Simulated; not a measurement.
## ZrSeS monolayer, Janus: energy less the reference against strain, fitted and tested on a withheld row

System: ZrSeS monolayer, Janus, 1 Zr, 1 S and 1 Se in the cell. From the study “ZrSeS monolayer, Janus: modes against uniaxial strain along a, the zigzag direction, with the width clamped”.

Method: DFT PBEsol, scalar-relativistic, plane waves, PAW; PAW set soft_1. Settings shared by all rows: cutoff 420 eV. The width is clamped, so the contraction across the strain that a free sheet shows is left out. The starting cell was built on a prototype and not taken from a measurement. The PAW files were made for PBE; the program adapts parts of them to the functional of the run, but their partial waves stay those of PBE, an approximation that was not tested in this session. Only the zone centre was solved, so an instability at another wavevector cannot show here.

Energies are extrapolated to zero smearing, and E0 is that at rest; the cell is clamped and the atoms are relaxed.

Results; the value marked ? is withheld:

```csv
strain (%),energy less the reference (meV/atom)
-3,8.45
-2,?
-1,0.90
0,0.00
1,0.87
2,3.42
3,7.54
4,13.16
5,20.18
```

**Question.** What energy less the reference should the row at strain = -2 % hold? Fit a suitable law to the other rows.

**Law.** Counted from rest, the energy starts with the square of the strain, and a cubic term holds the first anharmonic part. In symbols, E = c2 x² + c3 x³, x in %, with energy less the reference in meV/atom.

**Fit.** Least squares on 7 rows gives c2 = 0.88881 and c3 = -0.016409.

```csv
strain (%),computed,fit,computed − fit
-3,8.45,8.442,0.008
-1,0.90,0.905,-0.005
1,0.87,0.872,-0.002
2,3.42,3.424,-0.004
3,7.54,7.556,-0.016
4,13.16,13.171,-0.011
5,20.18,20.169,0.011
```

The cubic term is negative, so stretching costs less than compression of the same size.

**Prediction.** At strain = -2 % the law predicts 3.687 meV/atom. The computed value is 3.68 meV/atom, within one unit of its last digit of the prediction. The row lies between fitted rows, so this is an interpolation. The miss is of the size of the rounding of the printed values.

Wall times in the study that this comes from, which may hold more runs than are used here (PBEsol, ZrSeS, 3 atoms, cutoff 420 eV), all on 4 threads of Arm Neoverse V1, shared host:

| run | k-mesh | runs | wall time |
| --- | --- | --- | --- |
| cell relaxation | 6×6×1 | 1 | 12 s |
| cell relaxation | 9×9×1 | 1 | 21 s |
| cell relaxation | 12×12×1 | 2 | 12 to 26 s each |
| DFPT phonons | 12×12×1 | 9 | 83 s to 2.2 min each |
| relaxation of atoms | 12×12×1 | 8 | 47 to 56 s each |

[Logs are printed without paths, hosts, clocks, repeated set-up lines and the standing remarks that a program may print on its own settings, such as how far it seeks lower states.]

[Hosts, paths, dates, database ids (printed as entryN), source tags and the programs' standing remarks are cut or masked in the printed files.]
